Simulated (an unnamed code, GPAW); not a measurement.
# A 6-layer slab of Mo(100): simulated STM images, part 2 of 3

Wanted: filled- and empty-state images of a 6-layer slab of Mo(100), with its work function.

GPAW 26.7.0 and the unnamed code; unnamed-code plane waves; slab in vacuum with a dipole correction, relaxation (the session's first sound run).

So far, upper work function (eV): step 2 (relaxation) 3.88.

### 3. Plane waves, PBE

The work function is the vacuum plateau of the electrostatic potential less the Fermi level; a dipole layer lets the two faces have plateaus of their own.

This step: GPAW, PAW setups; slab in vacuum (GPAW 26.7.0).

Contents of run.py:

```python
import json
import numpy as np
from ase import Atoms
from ase.dft.stm import STM
from gpaw import GPAW, PW

slab = Atoms(
    ['Mo', 'Mo', 'Mo', 'Mo', 'Mo', 'Mo'],
    positions=[
        [1.57500, 1.57500, 7.00000],
        [0.00000, 0.00000, 8.57500],
        [1.57500, 1.57500, 10.15000],
        [-0.00000, 0.00000, 11.70678],
        [1.57500, 1.57500, 13.34386],
        [-0.00000, 0.00000, 14.73171]],
    cell=[[3.15, 0.0, 0.0], [0.0, 3.15, 0.0], [0.0, 0.0, 21.875]],
    pbc=[True, True, False])

slab.calc = GPAW(mode=PW(400), xc='PBE', kpts={'size': (10, 10, 1), 'gamma': True},
                 occupations={'name': 'fermi-dirac', 'width': 0.1}, nbands='140%',
                 convergence={'density': 1e-05}, maxiter=200,
                 poissonsolver={'dipolelayer': 'xy'},
                 symmetry={'tolerance': 1e-3}, txt='slab.txt')
result = {}
energy = slab.get_potential_energy()
fermi = slab.calc.get_fermi_level()
v = slab.calc.get_electrostatic_potential().mean((0, 1)) - fermi
n = slab.calc.get_pseudo_density().mean((0, 1))
L = slab.cell[2, 2]
z = np.arange(len(v)) * L / len(v)
low, high = slab.positions[:, 2].min(), slab.positions[:, 2].max()
below, above = np.interp([low - 4.8, high + 4.8], z, v)
slopes = [np.interp(x, z, np.gradient(v, z)) for x in (low - 4.8, high + 4.8)]
eps = np.array([[slab.calc.get_eigenvalues(k, s) for k in range(len(slab.calc.get_ibz_k_points()))]
                for s in range(slab.calc.get_number_of_spins())]) - fermi
top, bottom = eps[eps < 0].max(), eps[eps > 0].min()
dipole = slab.get_dipole_moment()[2]
print(f'energy {energy:.4f} eV, Fermi level {fermi:.4f} eV, dipole {dipole:.5f} e A')
print(f'potential 4.8 A off the faces, from the Fermi level: lower {below:.4f} eV, upper {above:.4f} eV')
print(f'slope of the potential there: lower {slopes[0]:.5f}, upper {slopes[1]:.5f} eV/A')
print(f'nearest levels on the mesh: {top:.4f} and {bottom:.4f} eV')
print('magnetic moment', round(slab.get_magnetic_moment(), 3))
result.update(energy=energy, fermi=fermi, dipole=dipole, below=below, above=above, slopes=slopes, edges=[top, bottom],
              z=z.tolist(), v=v.tolist(), n=n.tolist(), positions=slab.positions.tolist(),
              forces=slab.get_forces(apply_constraint=False).tolist(), moments=slab.get_magnetic_moments().tolist())

# Images need the states of the whole zone, up to time reversal
slab.calc = slab.calc.fixed_density(symmetry={'point_group': False}, txt='states.txt',
                                    convergence={'bands': 'CBM+1.3'})
stm = STM(slab)
result['stm'] = []
for bias in [-1.0, 1.0]:
    height = high + 4.0
    current = stm.get_averaged_current(bias, height)
    x, y, h = stm.scan(bias, current)
    i, f = divmod(height / L * stm.ldos.shape[2], 1)
    I = abs((1 - f) * stm.ldos[:, :, int(i)] + f * stm.ldos[:, :, int(i) + 1])
    print(f'bias {bias} V: mean current at 4.0 A {current:.4e}, corrugation {np.ptp(h):.4f} A')
    result['stm'].append(dict(bias=bias, current=current, h=(h - high).tolist(), I=I.tolist()))
json.dump(result, open('result.json', 'w'))
```

The run is started by

```bash
$ OMP_NUM_THREADS=1 OPENBLAS_NUM_THREADS=1 python run.py
```

Log:

```text
energy -63.3016 eV, Fermi level 3.6429 eV, dipole 0.00246 e A
potential 4.8 A off the faces, from the Fermi level: lower 3.9169 eV, upper 3.8718 eV
slope of the potential there: lower -0.00260, upper 0.00237 eV/A
nearest levels on the mesh: -0.0002 and 0.0027 eV
magnetic moment 0.0
bias -1.0 V: mean current at 4.0 A 5.6878e-05, corrugation 0.0192 A
bias 1.0 V: mean current at 4.0 A 1.5598e-04, corrugation 0.0556 A
```

Numbers from this step:

| Property | Result |
| --- | --- |
| dipole along the normal | 0.002462 e·Å |
| levels nearest the Fermi level on the mesh | -1.68e-4, 0.002672 eV from the Fermi level |
| upper work function | 3.872 eV |
| lower work function | 3.917 eV |
| corrugation -1 | 0.01923 Å |
| corrugation 1 | 0.05555 Å |

The electrostatic potential energy of an electron (without an applied field's), less the Fermi level, planar mean oscillates, so the rows of the table below give means over windows of 1.56 Å about each position, cut where the curve ends. Its maxima inside the range that stand out by 2 % of the span (Å: eV): 7.8: -7.31, 9.4: -7.81, 10.9: -7.92, 12.5: -6.91, 14.1: -10.7. Its minima: 7.0: -19.0, 8.5: -19.5, 10.1: -19.5, 11.7: -19.5, 13.3: -19.8, 14.7: -19.4.

The electrostatic potential energy of an electron (without an applied field's), less the Fermi level, planar mean by z; means over each step:

| z (Å) | electrostatic potential energy of an electron (without an applied field's), less the Fermi level, planar mean (eV) |
| --- | --- |
| 0.78 | 3.92 |
| 2.34 | 3.92 |
| 3.90 | 3.85 |
| 5.46 | 1.94 |
| 7.02 | -12.3 |
| 8.58 | -13.3 |
| 10.14 | -13.5 |
| 11.70 | -13.3 |
| 13.26 | -13.7 |
| 14.82 | -12.6 |
| 16.38 | 2.37 |
| 17.94 | 3.82 |
| 19.50 | 3.87 |
| 21.06 | 3.87 |

Table of pseudo valence density, planar mean by z:

| z (Å) | pseudo valence density, planar mean (e/Å³) |
| --- | --- |
| 0.00 | 0 |
| 0.62 | 0 |
| 1.25 | 3.9e-6 |
| 1.67 | 9.4e-6 |
| 2.29 | 3.6e-5 |
| 2.92 | 1.4e-4 |
| 3.54 | 5.3e-4 |
| 4.17 | 0.00201 |
| 4.58 | 0.00491 |
| 5.21 | 0.0186 |
| 5.83 | 0.0776 |
| 6.46 | 0.468 |
| 7.08 | 1.40 |
| 7.71 | 0.502 |
| 8.12 | 0.728 |
| 8.75 | 1.27 |
| 9.38 | 0.481 |
| 10.00 | 1.33 |
| 10.62 | 0.689 |
| 11.04 | 0.519 |
| 11.67 | 1.45 |
| 12.29 | 0.536 |
| 12.92 | 0.750 |
| 13.54 | 1.26 |
| 13.96 | 0.643 |
| 14.58 | 1.34 |
| 15.21 | 0.580 |
| 15.83 | 0.0930 |
| 16.46 | 0.0208 |
| 17.08 | 0.00535 |
| 17.50 | 0.00217 |
| 18.12 | 5.6e-4 |
| 18.75 | 1.5e-4 |
| 19.38 | 3.8e-5 |
| 20.00 | 9.9e-6 |
| 20.42 | 4.1e-6 |
| 21.04 | 0 |
| 21.67 | 0 |

Tip height over the top atom over a1 and a2. Sample bias -1 V, constant current at the mean current 4.0 Å over the top atom.

Values in Å, 15 rows by 15 columns:
```
3.993 3.992 3.993 3.998 4.001 4.001 4.000 3.999 3.999 4.000 4.001 4.001 3.998 3.993 3.992
3.995 3.993 3.993 3.997 4.000 4.001 4.000 3.996 3.996 4.000 4.001 4.000 3.997 3.993 3.993
4.000 3.998 3.997 3.998 4.001 4.003 4.002 3.998 3.998 4.002 4.003 4.001 3.998 3.997 3.998
4.002 4.001 4.000 4.001 4.002 4.003 4.002 3.999 3.999 4.002 4.003 4.002 4.001 4.000 4.001
4.001 4.001 4.001 4.003 4.003 4.003 4.002 4.000 4.000 4.002 4.003 4.003 4.003 4.001 4.001
4.002 4.000 4.000 4.002 4.002 4.002 4.004 4.005 4.005 4.004 4.002 4.002 4.002 4.000 4.000
4.002 3.999 3.996 3.998 3.999 4.000 4.005 4.011 4.011 4.005 4.000 3.999 3.998 3.996 3.999
4.002 3.999 3.996 3.998 3.999 4.000 4.005 4.011 4.011 4.005 4.000 3.999 3.998 3.996 3.999
4.002 4.000 4.000 4.002 4.002 4.002 4.004 4.005 4.005 4.004 4.002 4.002 4.002 4.000 4.000
4.001 4.001 4.001 4.003 4.003 4.003 4.002 4.000 4.000 4.002 4.003 4.003 4.003 4.001 4.001
4.002 4.001 4.000 4.001 4.002 4.003 4.002 3.999 3.999 4.002 4.003 4.002 4.001 4.000 4.001
4.000 3.998 3.997 3.998 4.001 4.003 4.002 3.998 3.998 4.002 4.003 4.001 3.998 3.997 3.998
3.995 3.993 3.993 3.997 4.000 4.001 4.000 3.996 3.996 4.000 4.001 4.000 3.997 3.993 3.993
3.993 3.992 3.993 3.998 4.001 4.001 4.000 3.999 3.999 4.000 4.001 4.001 3.998 3.993 3.992
3.994 3.993 3.995 4.000 4.002 4.001 4.002 4.002 4.002 4.002 4.001 4.002 4.000 3.995 3.993
```
Columns: a1 from 0 to 0.933; rows upwards: a2 from 0 to 0.933.

Local density of states summed over the bias window over a1 and a2. Sample bias -1 V, constant height 4.0 Å over the top atom.

Ten even steps from '_' (5.58 × 1e-5 arbitrary) to '@' (5.83 × 1e-5 arbitrary):
```
______--======----======--____
..____::==++==::::==++==::____
==--::--==++++::::++++==--::--
++======++**++----++**++======
++==++++****++====++****++++==
++====++++++********++++++====
++--::::--==**@@@@**==--::::--
++--::::--==**@@@@**==--::::--
++====++++++********++++++====
++==++++****++====++****++++==
++======++**++----++**++======
==--::--==++++::::++++==--::--
..____::==++==::::==++==::____
______--======----======--____
..__..==++++++++++++++++==..__
```
Columns: a1 from 0 to 0.933; rows upwards: a2 from 0 to 0.933.

Tip height over the top atom over a1 and a2. Sample bias 1 V, constant current at the mean current 4.0 Å over the top atom.

Values in Å, 15 rows by 15 columns:
```
4.025 4.022 4.017 4.014 4.011 4.007 4.002 3.998 3.998 4.002 4.007 4.011 4.014 4.017 4.022
4.017 4.017 4.015 4.013 4.008 4.002 3.998 3.995 3.995 3.998 4.002 4.008 4.013 4.015 4.017
4.014 4.014 4.013 4.010 4.004 3.997 3.992 3.990 3.990 3.992 3.997 4.004 4.010 4.013 4.014
4.013 4.011 4.008 4.004 3.999 3.993 3.987 3.985 3.985 3.987 3.993 3.999 4.004 4.008 4.011
4.009 4.007 4.002 3.997 3.993 3.988 3.984 3.982 3.982 3.984 3.988 3.993 3.997 4.002 4.007
4.003 4.002 3.998 3.992 3.987 3.984 3.980 3.978 3.978 3.980 3.984 3.987 3.992 3.998 4.002
3.998 3.998 3.995 3.990 3.985 3.982 3.978 3.974 3.974 3.978 3.982 3.985 3.990 3.995 3.998
3.998 3.998 3.995 3.990 3.985 3.982 3.978 3.974 3.974 3.978 3.982 3.985 3.990 3.995 3.998
4.003 4.002 3.998 3.992 3.987 3.984 3.980 3.978 3.978 3.980 3.984 3.987 3.992 3.998 4.002
4.009 4.007 4.002 3.997 3.993 3.988 3.984 3.982 3.982 3.984 3.988 3.993 3.997 4.002 4.007
4.013 4.011 4.008 4.004 3.999 3.993 3.987 3.985 3.985 3.987 3.993 3.999 4.004 4.008 4.011
4.014 4.014 4.013 4.010 4.004 3.997 3.992 3.990 3.990 3.992 3.997 4.004 4.010 4.013 4.014
4.017 4.017 4.015 4.013 4.008 4.002 3.998 3.995 3.995 3.998 4.002 4.008 4.013 4.015 4.017
4.025 4.022 4.017 4.014 4.011 4.007 4.002 3.998 3.998 4.002 4.007 4.011 4.014 4.017 4.022
4.029 4.025 4.017 4.014 4.013 4.009 4.003 3.998 3.998 4.003 4.009 4.013 4.014 4.017 4.025
```
Columns: a1 from 0 to 0.933; rows upwards: a2 from 0 to 0.933.

Local density of states summed over the bias window over a1 and a2. Sample bias 1 V, constant height 4.0 Å over the top atom.

Values in units of 1e-4 arbitrary, 15 rows by 15 columns:
```
1.6 1.6 1.6 1.6 1.6 1.6 1.6 1.6 1.6 1.6 1.6 1.6 1.6 1.6 1.6
1.6 1.6 1.6 1.6 1.6 1.6 1.6 1.5 1.5 1.6 1.6 1.6 1.6 1.6 1.6
1.6 1.6 1.6 1.6 1.6 1.6 1.5 1.5 1.5 1.5 1.6 1.6 1.6 1.6 1.6
1.6 1.6 1.6 1.6 1.6 1.5 1.5 1.5 1.5 1.5 1.5 1.6 1.6 1.6 1.6
1.6 1.6 1.6 1.6 1.5 1.5 1.5 1.5 1.5 1.5 1.5 1.5 1.6 1.6 1.6
1.6 1.6 1.6 1.5 1.5 1.5 1.5 1.5 1.5 1.5 1.5 1.5 1.5 1.6 1.6
1.6 1.6 1.5 1.5 1.5 1.5 1.5 1.5 1.5 1.5 1.5 1.5 1.5 1.5 1.6
1.6 1.6 1.5 1.5 1.5 1.5 1.5 1.5 1.5 1.5 1.5 1.5 1.5 1.5 1.6
1.6 1.6 1.6 1.5 1.5 1.5 1.5 1.5 1.5 1.5 1.5 1.5 1.5 1.6 1.6
1.6 1.6 1.6 1.6 1.5 1.5 1.5 1.5 1.5 1.5 1.5 1.5 1.6 1.6 1.6
1.6 1.6 1.6 1.6 1.6 1.5 1.5 1.5 1.5 1.5 1.5 1.6 1.6 1.6 1.6
1.6 1.6 1.6 1.6 1.6 1.6 1.5 1.5 1.5 1.5 1.6 1.6 1.6 1.6 1.6
1.6 1.6 1.6 1.6 1.6 1.6 1.6 1.5 1.5 1.6 1.6 1.6 1.6 1.6 1.6
1.6 1.6 1.6 1.6 1.6 1.6 1.6 1.6 1.6 1.6 1.6 1.6 1.6 1.6 1.6
1.7 1.6 1.6 1.6 1.6 1.6 1.6 1.6 1.6 1.6 1.6 1.6 1.6 1.6 1.6
```
Columns: a1 from 0 to 0.933; rows upwards: a2 from 0 to 0.933.

Force by atom:

| atom | x (eV/Å) | y (eV/Å) | z (eV/Å) | size |
| --- | --- | --- | --- | --- |
| Mo1 | 0.00 | 0.00 | 1.48 | 1.48 |
| Mo2 | 0.00 | 0.00 | -1.59 | 1.59 |
| Mo3 | 0.00 | 0.00 | 0.13 | 0.13 |
| Mo4 | 0.00 | 0.00 | 0.00 | 0.00 |
| Mo5 | 0.00 | 0.00 | -0.04 | 0.04 |
| Mo6 | 0.00 | 0.00 | 0.02 | 0.02 |

The potential is flat to 0.003 eV/Å where it is read, so the vacuum is wide enough. The geometry is the other program's minimum; here the largest force on a free atom is 0.037 eV/Å.

(Part 2 of 3 ends here.)

[Logs are printed without paths, hosts, clocks, repeated set-up lines and the standing remarks that a program may print on its own settings, such as how far it seeks lower states.]

[Hosts, paths, dates, database ids (printed as entryN), source tags and the programs' standing remarks are cut or masked in the printed files.]
